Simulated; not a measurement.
## Ge2WN4 (MoSi2N4-type monolayer): band gap by G0W0 on PBE

Aim: the quasiparticle gap of Ge2WN4 (MoSi2N4-type monolayer), starting from PBE.

Main program and level: unnamed code; PBE, then G0W0 on it, plane waves, PAW.

**1. Set-up**

The cell holds 7 atoms: 1 W, 4 N and 2 Ge. Cell: a = 3.023 Å, b = 3.023 Å, c = 38.000 Å, α = 90.0°, β = 90.0°, γ = 120.0°. Vacuum lies along c.

The structure was relaxed with PBE. The runs that relaxed it are not among those shown. Spin-orbit coupling is left out unless a step names it. The Coulomb interaction is cut off across the vacuum.

**2. The PBE band structure**

Levels along a band path and on the mesh show where this functional puts the band edges.

This step: DFT, PBE, plane waves, PAW; PAW set soft_1.

The input, input.yaml:

```yaml
crystal:
  lattice:
    - [3.0225679901, 0.0, 0.0]
    - [-1.511283995, 2.6176206641, 0.0]
    - [0.0, 0.0, 38.0]
  atoms:
    - { symbol: W, position: [0.0, 0.0, 0.5] }
    - { symbol: "N", position: [0.3333333333, 0.6666666667, 0.5320268673] }
    - { symbol: "N", position: [0.3333333333, 0.6666666667, 0.4679731327] }
    - { symbol: Ge, position: [0.3333333333, 0.6666666667, 0.5814330809] }
    - { symbol: Ge, position: [0.3333333333, 0.6666666667, 0.4185669191] }
    - { symbol: "N", position: [0.6666666667, 0.3333333333, 0.5976206751] }
    - { symbol: "N", position: [0.6666666667, 0.3333333333, 0.4023793249] }
  periodic: [true, true, false]
kpoints:
  mp_grid: { grid: [9, 9, 1] }
  band_path:
    path:
      - [0, 0, 0]
      - [0.5, 0, 0]
      - [0.3333333333333, 0.3333333333333, 0]
      - [0, 0, 0]
    npoints: 10
hamiltonian:
  xc: pbe
  pseudopotentials: { kind: paw, paw: { folder: soft_1 } }
scf:
  occupations: { method: fermi_dirac, width: 0.02 }
  n_extra_bands: 6
output:
  eigenvalues: true
  write_density: true
  write_potential: true
  elf: true
  volumetric_format: npy
```

The run is started by

```bash
$ dft run input.yaml --threads 4 --pin off --max-ram 17510MiB --backend cpu --events-out ev --progress --plain --runs-dir out
```

Numbers of over 12 decimals in the logs are rounded to 6 here.

The program printed:

```text
scf.n_extra_bands = 6 over 31 filled bands (N_el = 62.0): the run solves 37 bands
Engine: dft, aarch64-unknown-linux-gnu
Pseudopotentials: kind: paw
Pseudopotential: W, paw, valence charge 14, recommended cutoff 420 eV (normal), soft_1/W.paw
Pseudopotential: N, paw, valence charge 5, recommended cutoff 420 eV (normal), soft_1/N.paw
Pseudopotential: Ge, paw, valence charge 14, recommended cutoff 420 eV (normal), soft_1/Ge.paw
Functional definition: PBE
  parameter kappa = 0.804
  parameter beta = 0.066725
  exchange = pbe_x(kappa = kappa, mu = beta*pi^2/3)
  correlation = pbe_c(beta = beta)
Crystal: 7 atoms, lattice volume = 300.654 Å³
Basis set: ecut = 420 eV, 5767 PW (Γ)
Bands: 37, of which v1, the nominal top of the filled ones, is band 31 counted from 1 (30 counted from 0)
Symmetry: 12 space group operations
Space group: P-6m2 (ITA 187), of the structure as read, at distance tolerance 6.7e-5 Å
k-points: 12 of 81 (time reversal used)
Non-local potential: W, projectors of the file, l = 0: 3, l = 1: 2, l = 2: 2, l = 3: 1
Non-local potential: N, projectors of the file, l = 0: 2, l = 1: 2, l = 2: 1
Non-local potential: Ge, projectors of the file, l = 0: 2, l = 1: 2, l = 2: 3, l = 3: 1
PAW form: soft (Blöchl's): semilocal exchange-correlation on the pseudo side does not see the compensation charge
PAW one-centre angular grid: W, 590 points (default); XC on 64 Gauss nodes
PAW one-centre angular grid: N, 110 points (default); XC on 64 Gauss nodes
PAW one-centre angular grid: Ge, 590 points (default); XC on 64 Gauss nodes
Initial density: superposition of atomic densities (neutral atoms: chi_scale 0, normalization atom)
Initial wavefunctions: pseudopotential atomic-orbital guess
Functional: x = pbe(κ = 0.804, μ = 0.219515), c = pbe(β = 0.066725)
SCF iter   1: F=—  HF=-20520.327316 eV  |F-HF|=—  |Δ(HF+E_count)|=         —  Δρ=8.75e-2  dr2=2.60e1  ethr=3.10e-3  ⟨swp⟩=13.2  Hψ=3034  notcnv=0
preconditioner: auto → Resta (q_TF=auto, 2.097 Å⁻¹)  ε∞=1.8  [insulator: Δε(μ)=1.401 eV  Ē_g=17.723 eV  σ=0.020 eV  W_gap=1.00  n_scr=24 (ndim 8)  ℏωp=15.7 eV  f_vac=0.715  D(μ)=0.00/eV (n_scr^D=0)  ε∞_Penn≈1.8  vacuum switching on, ρ_ref=2.3e-2 e/Å³]
SCF iter   2: F=—  HF=-20514.704256 eV  |F-HF|=—  |Δ(HF+E_count)|=    5.62e0  Δρ=4.56e-2  dr2=7.64e0  ethr=3.10e-3  ⟨swp⟩=5.2  Hψ=1547  notcnv=0  defer=20
SCF iter   3: F=—  HF=-20513.474380 eV  |F-HF|=—  |Δ(HF+E_count)|=    1.23e0  Δρ=1.64e-2  dr2=8.83e-1  ethr=3.10e-3  ⟨swp⟩=4.8  Hψ=1087  notcnv=0  defer=14
SCF iter   4: F=—  HF=-20513.379512 eV  |F-HF|=—  |Δ(HF+E_count)|=   9.49e-2  Δρ=8.69e-3  dr2=1.22e-1  ethr=1.42e-3  ⟨swp⟩=4.1  Hψ=861  notcnv=0  defer=16
SCF iter   5: F=—  HF=-20513.392289 eV  |F-HF|=—  |Δ(HF+E_count)|=   1.28e-2  Δρ=3.82e-3  dr2=5.53e-2  ethr=1.97e-4  ⟨swp⟩=4.8  Hψ=1064  notcnv=0  defer=16
SCF iter   6: F=—  HF=-20513.382960 eV  |F-HF|=—  |Δ(HF+E_count)|=   9.33e-3  Δρ=6.79e-4  dr2=1.98e-3  ethr=8.93e-5  ⟨swp⟩=3.8  Hψ=857  notcnv=0  defer=16
SCF iter   7: F=—  HF=-20513.382995 eV  |F-HF|=—  |Δ(HF+E_count)|=   3.50e-5  Δρ=2.86e-4  dr2=1.93e-4  ethr=3.20e-6  ⟨swp⟩=3.6  Hψ=1131  notcnv=0  defer=16
SCF iter   8: F=—  HF=-20513.383049 eV  |F-HF|=—  |Δ(HF+E_count)|=   5.39e-5  Δρ=8.65e-5  dr2=2.12e-5  ethr=3.12e-7  ⟨swp⟩=3.6  Hψ=1060  notcnv=0  defer=16
SCF iter   9: F=—  HF=-20513.383196 eV  |F-HF|=—  |Δ(HF+E_count)|=   1.47e-4  Δρ=2.38e-5  dr2=1.43e-6  ethr=3.43e-8  ⟨swp⟩=3.2  Hψ=972  notcnv=0  defer=16
SCF iter  10: F=-20513.383197 eV  HF=-20513.383197 eV  |F-HF|=7.00e-8  |Δ(HF+E_count)|=   5.61e-7  Δρ=6.44e-6  dr2=5.74e-8  ethr=1.61e-10  ⟨swp⟩=16.4  Hψ=2851  notcnv=0
SCF 1 converged in 10 iterations: F = -20513.383197 eV  dr2 = 5.74e-8
  greatest PAW one-centre occupation: 0.999 electrons in one spin orbital (limit 2), on the W atom at site 0 (counted from 0), in its partial waves of l = 0
NSCF: frozen V_eff on 31 k-points
WARN: The output density's exchange-correlation potential varies sharply where the density is thin. Do not read a vacuum level from v_tot or v_xc, or from such a field of the output density. On a cell that repeats whose density bears no net charge and no dipole along the vacuum's axis use v_es (v_loc + v_h of the components); under efield.dipole_correction with no amplitude use v_es + v_field, which holds any externa [...]
SCF converged after 10 iterations
Free energy (F): -20513.383197 eV
Harris-Foulkes:  -20513.383197 eV  (|F-HF|=7.00e-8)
Internal energy: -20513.383197 eV  (E = F + TS)
E sigma→0 (E₀):  -20513.383197 eV
Fermi energy:    -4.688146 eV
--- Per-component energies (eV) ---
  E_band       = -1481.922808
  E_kinetic    = 1119.064710
  E_local      = -289221.544165  (includes V_loc(G=0)·N_el)
  E_nonlocal   = 560.778888
  E_hartree    = 143781.590464
  E_xc         = -645.754562
  E_vxc        = -659.508696  (∫ρ·V_xc dr)
  E_paw        = -13126.964909  (= ΣΔE_a)
  E_vpaw       = -843.898549  (= ΣTr[D̂ρ^β])
  E_aug_tail   = 0.003567  (compensation charges beyond the density's cutoff)
  E_ewald      = 137019.442809
  E_smearing   = -0.000000  (= −TS)
  E_closure    = -0.000000  (closes the sum)
  Σ components = -20513.383197   (vs F -20513.383197, Δ=0.00e0)
--- Band table (eV; the first three rows and the last of 12) ---
  k-point 0: bands = [... 27 lower, -8.1559, -8.1559, -7.4632, -5.3545, -3.5086, -3.4714, -2.3756, -2.3756, ... 2 higher]
  k-point 1: bands = [... 27 lower, -8.4631, -8.3535, -7.3248, -5.3694, -3.5035, -3.0414, -2.4052, -2.0417, ... 2 higher]
  k-point 2: bands = [... 27 lower, -8.8237, -8.7904, -7.4805, -6.1324, -3.0821, -2.5689, -2.4359, -1.5864, ... 2 higher]
  k-point 11: bands = [... 27 lower, -8.5317, -8.0670, -7.9045, -5.8864, -4.0349, -1.7353, -0.8860, -0.3013, ... 2 higher]
```

The job ended after 12 s (4 threads of Arm Neoverse V1, shared host; peak memory 0.69 GiB).

In the SCF lines HF is the Harris–Foulkes energy and dr2 the Hartree energy of the density residual, in eV; the loop may stop once dr2 is under the threshold and the program's other checks hold. Hψ counts applications of the Hamiltonian.

Numbers from this step:

```
filled bands                    : 31
gap                             : 1.261 eV
valence top at                  : k = (0.033, 0.033, 0.000)
conduction bottom at            : K
least direct gap                : 1.764 eV
cell height                     : 38 Å
thickness between outer atoms   : 7.419 Å
ionisation potential (top face) : 5.296 eV
electron affinity (top face)    : 4.035 eV
```

Over mesh and path the gap is 1.261 eV, from k = (0.033, 0.033, 0.000) to k = (0.333, 0.333, 0.000). The least direct gap found is 1.764 eV, at k = (0.033, 0.033, 0.000). On the 9×9×1 mesh alone the same run gives 1.320 eV, so that mesh misses an edge of PBE: 1.320 − 1.261 = +0.059 eV. The program's warnings for this run: xc potential rough in thin density.

The electronic bands at the labelled points (eV, zero at the top of the highest nominally filled band):

```tsv
point	band 28	band 29	band 30	band 31	band 32	band 33	band 34	band 35
Γ	-2.86	-2.86	-2.17	-0.06	1.79	1.82	2.92	2.92
halfway	-3.49	-3.42	-2.23	-1.02	2.31	2.79	2.87	3.73
M	-3.09	-2.60	-2.23	-1.20	2.23	2.68	3.10	3.24
halfway	-3.55	-2.82	-2.38	-0.99	2.14	3.39	3.42	4.11
K	-3.24	-2.77	-2.61	-0.59	1.26	3.56	4.41	5.00
halfway	-3.25	-3.12	-2.27	-1.21	2.44	3.02	3.05	4.55
Γ	-2.86	-2.86	-2.17	-0.06	1.79	1.82	2.92	2.92
```

ELF in the ca plane at fractional y = 0.667, with atoms of N and Ge within 0.2 Å of it. It is the smooth field of the valence electrons, not physical close to the nuclei.

Values, 5 rows by 16 columns, each cell a mean:
```
0.00 0.00 0.00 0.13 0.53 0.57 0.15 0.14 0.27 0.21 0.13 0.23 0.60 0.46 0.08 0.00
0.00 0.00 0.00 0.08 0.40 0.49 0.24 0.46 0.27 0.32 0.41 0.27 0.52 0.33 0.04 0.00
0.00 0.00 0.00 0.01 0.17 0.24 0.40 0.66 0.45 0.56 0.67 0.30 0.26 0.12 0.01 0.00
0.00 0.00 0.00 0.01 0.14 0.23 0.41 0.54 0.47 0.54 0.60 0.31 0.23 0.09 0.01 0.00
0.00 0.00 0.00 0.04 0.29 0.39 0.31 0.65 0.34 0.44 0.60 0.30 0.41 0.22 0.02 0.00
```
Columns run along c (16.0 Å, from fractional 0.27 to 0.69 of the cell), rows up along a (3.0 Å). Atoms in or near the plane, at fractional coordinates: N at (0.53, 0.33), N at (0.47, 0.33), Ge at (0.58, 0.33), Ge at (0.42, 0.33).

Valence density in the ca plane at fractional y = 0.667, with atoms of N and Ge within 0.2 Å of it. It is the smooth field of the valence electrons, not physical close to the nuclei.

Values in e/Å³, 5 rows by 16 columns, each cell a mean:
```
 0  0  0  0  0  0  0  0  1  1  0  0  0  0  0  0
 0  0  0  0  0  1  0  0  1  1  0  0  1  0  0  0
 0  0  0  0  0  7  2  2  1  1  2  5  5  0  0  0
 0  0  0  0  0 13  4  3  1  2  2  9  8  0  0  0
 0  0  0  0  0  1  0  1  1  1  1  1  1  0  0  0
```
Columns run along c (16.0 Å, from fractional 0.27 to 0.69 of the cell), rows up along a (3.0 Å). Atoms in or near the plane, at fractional coordinates: N at (0.53, 0.33), N at (0.47, 0.33), Ge at (0.58, 0.33), Ge at (0.42, 0.33).

**3. One-shot GW**

G0W0 replaces the xc potential by a self-energy built once from the orbitals of the start. Levels are corrected in the window of bands that the input names, at points of the mesh.

This step: G0W0 on PBE, plane waves, PAW; PAW set soft_1.

input.yaml, the sections that differ from step 2:

```yaml
kpoints:
  mp_grid: { grid: [6, 6, 1] }
scf:
  occupations: { method: fixed }
  convergence: { dr2_threshold: 1.0e-10 }
gw:
  n_empty_bands: 357
  ecut_chi: 65.0
  qp_bands: [v2, c2]
  qp_kpoints: band_edges
  screening: { model: contour_deformation }
# crystal, hamiltonian: as in step 2
# output: removed
```

The program printed:

```text
[...]
Crystal: 7 atoms, lattice volume = 300.654 Å³
Basis set: ecut = 420 eV, 5767 PW (Γ)
Bands: 38, of which v1, the nominal top of the filled ones, is band 31 counted from 1 (30 counted from 0)
Symmetry: 12 space group operations
[...]
k-points: 7 of 36 (time reversal used)
[...]
SCF iter   1: F=—  HF=-20520.328582 eV  |F-HF|=—  |Δ(HF+E_count)|=         —  Δρ=8.76e-2  dr2=2.61e1  ethr=3.10e-3  ⟨swp⟩=6.7  Hψ=1375  notcnv=0  defer=32
[...]
SCF iter  13: F=-20513.381529 eV  HF=-20513.381529 eV  |F-HF|=2.22e-10  |Δ(HF+E_count)|=  8.11e-10  Δρ=2.07e-7  dr2=8.04e-11  ethr=1.00e-12  ⟨swp⟩=19.1  Hψ=1855  notcnv=0
SCF 1 converged in 13 iterations: F = -20513.381529 eV  dr2 = 8.04e-11
[...]
NSCF: frozen V_eff on 7 k-points
G₀W₀ screening: q 1/7
[... further progress lines ...]
SCF converged after 13 iterations
Free energy (F): -20513.381529 eV
[...]
Internal energy: -20513.381529 eV  (E = F + TS)
E sigma→0 (E₀):  -20513.381529 eV
Fermi energy:    -5.360528 eV
[...]
--- Band table (eV; the first three rows and the last of 7) ---
  k-point 0: bands = [... 27 lower, -8.1606, -8.1606, -7.4658, -5.3605, -3.5094, -3.4754, -2.3819, -2.3819, ... 3 higher]
  k-point 1: bands = [... 27 lower, -8.6529, -8.5758, -7.3833, -5.7171, -3.3071, -2.7779, -2.4354, -1.7816, ... 3 higher]
  k-point 2: bands = [... 27 lower, -8.5815, -8.3684, -7.5794, -6.6035, -2.7670, -2.6070, -2.3310, -1.8529, ... 3 higher]
  k-point 6: bands = [... 27 lower, -8.5390, -8.0675, -7.9055, -5.8928, -4.0456, -1.7398, -0.8938, -0.3039, ... 3 higher]
--- G₀W₀: contour deformation, 7 samples at zero and on the imaginary axis and 2 off it, 36 q-points, 357 empty bands' worth ---
  eigenvalues of the whole cell's RPA ε∞ on this k-mesh (on a slab, of 1 + 4πα/V) = 1.2146, 3.4739, 3.4739; static W/v taken at q = 0 is 0.459599
  bands read: the sum over 388 bands ends inside a degenerate multiplet in 1 slot, whose members it reads at an even weight; the widest, k=0: bands 388 to 389 (counted from 1) at 1/2 each
  gw.qp_kpoints: band_edges: 6 of 7 stored k-points solved, in 1 pass; an edge of the gap read off the rows below is read off those points alone
    valence top: of the k-points left out ik 4 came nearest to being solved in a further pass, in band 31 (counted from 1, as in the quasiparticle table): it holds the edge there only if its correction is more favourable than any solved in that band by at least 1.155 eV; those differ by 0.324 eV
    conduction bottom: of the k-points left out ik 4 came nearest to being solved in a further pass, in band 32 (counted from 1, as in the quasiparticle table): it holds the edge there only if its correction is more favourable than any solved in that band by at least 1.125 eV; those differ by 0.399 eV
    ik  band        ε_KS         Σx   Σc(E_QP)       V_xc       Z   E_QP_lin       E_QP  E_QP is
     0    30     -7.4658   -21.1966     3.2681   -17.6567  0.7689    -7.7511    -7.7376  root
     0    31     -5.3605   -19.0391     0.4208   -18.7823  0.7622    -5.1970    -5.1966  root
     0    32     -3.5094   -12.4993    -3.7341   -17.3091  0.7767    -2.3965    -2.4337  root
     0    33     -3.4754   -13.4642    -3.4775   -17.9012  0.7693    -2.4901    -2.5159  root
     1    30     -7.3833   -21.8043     3.3657   -18.2332  0.7445    -7.5898    -7.5887  root
     1    31     -5.7171   -20.3290     1.2358   -19.0595  0.7524    -5.7508    -5.7508  root
     1    32     -3.3071   -13.0169    -3.7244   -17.7005  0.7678    -2.3199    -2.3479  root
     1    33     -2.7779   -12.6282    -4.2468   -17.8545  0.7656    -1.7651    -1.7984  root
     2    30     -7.5794   -21.7427     3.5848   -17.8687  0.7396    -7.8713    -7.8687  root
     2    31     -6.6035   -19.7427     1.6306   -17.9597  0.7452    -6.7567    -6.7560  root
     2    32     -2.7670   -13.9195    -4.0048   -18.8306  0.7568    -1.8326    -1.8607  root
     2    33     -2.6070   -10.6112    -4.2125   -15.6146  0.7772    -1.7969    -1.8161  root
     3    30     -7.5247   -21.7294     3.7310   -17.6718  0.7375    -7.8545    -7.8513  root
     3    31     -6.5071   -19.6697     1.6587   -17.8509  0.7510    -6.6680    -6.6673  root
     3    32     -3.0697    -9.7763    -4.0945   -14.5477  0.7866    -2.3808    -2.3929  root
     3    33     -2.6198   -10.0276    -4.1616   -14.9927  0.7819    -1.7950    -1.8162  root
     5    30     -7.7157   -21.7911     3.7510   -17.7016  0.7358    -8.0576    -8.0541  root
     5    31     -6.4642   -20.2093     1.4820   -18.6572  0.7480    -6.5343    -6.5342  root
     5    32     -3.0150   -16.5039    -3.7590   -21.0991  0.7462    -2.1555    -2.1789  root
     5    33     -1.8994   -15.4140    -4.6441   -20.9772  0.7406    -0.9382    -0.9802  root
     6    30     -7.9055   -21.3675     3.8005   -17.0943  0.7323    -8.3840    -8.3781  root
     6    31     -5.8928   -20.3680     0.9936   -19.4145  0.7557    -5.8528    -5.8527  root
     6    32     -4.0456   -16.4833    -3.1064   -20.3211  0.7543    -3.3008    -3.3142  root
     6    33     -1.7398   -14.7228    -4.6428   -20.3509  0.7462    -0.7190    -0.7545  root
```

Elapsed: 4.2 min, on 4 threads; peak memory 3.4 GiB; 16 min of CPU time.

Numbers from this step:

| Property | Result |
| --- | --- |
| bands summed | 388 |
| plane waves in the screening matrix | 295 |
| q-points in the mesh | 36 |
| G0W0 gap over the corrected points | 1.882 eV |
| k of the valence top | 0, 0, 0 |
| k of the conduction bottom | 0.3333, 0.3333, 0 |
| starting gap on the mesh | 1.315 eV |
| Z at the valence top | 0.7622 |
| Z at the conduction bottom | 0.7543 |
| least direct G0W0 gap over the corrected points | 2.538 eV |

Over 6 of 7 irreducible mesh points the G0W0 gap is 1.882 eV, from k = Γ to k = (0.333, 0.333, 0.000). The PBE gap of this run on the mesh is 1.315 eV. The two states that bound the G0W0 gap lie that far apart at the start, so the correction of the gap is 1.882 − 1.315 = +0.567 eV. The start of this run differs from the step before in mesh (9×9×1 and 6×6×1).

Labels follow the order of the start: v1 is the top filled band, c1 the lowest empty one; levels that stay degenerate share a row, the window can cut a multiplet, doubted levels are not marked in this list, bands outside the window were not corrected, and the list may be a part of the corrected levels. The levels before and after the correction (eV, zero at the valence-band top of each column):

```tsv
	conduction bottom	valence top
Kohn-Sham	1.31	0.00
G0W0	1.88	0.00
```

```tsv
	level	occupation	energy (eV)
Kohn-Sham	Γ v2	2	-2.105
Kohn-Sham	Γ v1	2	0.000
Kohn-Sham	Γ c1	0	1.851
Kohn-Sham	Γ c2	0	1.885
Kohn-Sham	(0.333 0.333 0) v2	2	-2.545
Kohn-Sham	(0.333 0.333 0) v1	2	-0.532
Kohn-Sham	(0.333 0.333 0) c1	0	1.315
Kohn-Sham	(0.333 0.333 0) c2	0	3.621
G0W0	Γ v2	2	-2.541
G0W0	Γ v1	2	0.000
G0W0	Γ c1	0	2.763
G0W0	Γ c2	0	2.681
G0W0	(0.333 0.333 0) v2	2	-3.182
G0W0	(0.333 0.333 0) v1	2	-0.656
G0W0	(0.333 0.333 0) c1	0	1.882
G0W0	(0.333 0.333 0) c2	0	4.442
```

The parts of the quasiparticle energy for the two states that bound the G0W0 gap, in eV on the run's own scale (QP = start + Σx + Σc − Vxc, with Σc at the quasiparticle energy):

```tsv
edge	k	band	start	Σx	Σc	Vxc	Z	QP
valence top	Γ	31	−5.361	−19.039	0.421	−18.782	0.762	−5.197
conduction bottom	(0.333, 0.333, 0.000)	32	−4.046	−16.483	−3.106	−20.321	0.754	−3.314
```

(Part 1 of 2 ends here.)

[Paths, hosts, dates, memory and timing lines, banners, echoed tables and standing remarks are left out of the program output.]

[Logs are printed without paths, hosts, clocks, repeated set-up lines and the standing remarks that a program may print on its own settings, such as how far it seeks lower states.]

[Runs of the session that timed out or met a known fault of the program may be left out.]

[Cells called generated may have been cut or substituted from an entry of the Crystallography Open Database or the Materials Project.]

[Hosts, paths, dates, database ids (printed as entryN), source tags and the programs' standing remarks are cut or masked in the printed files.]
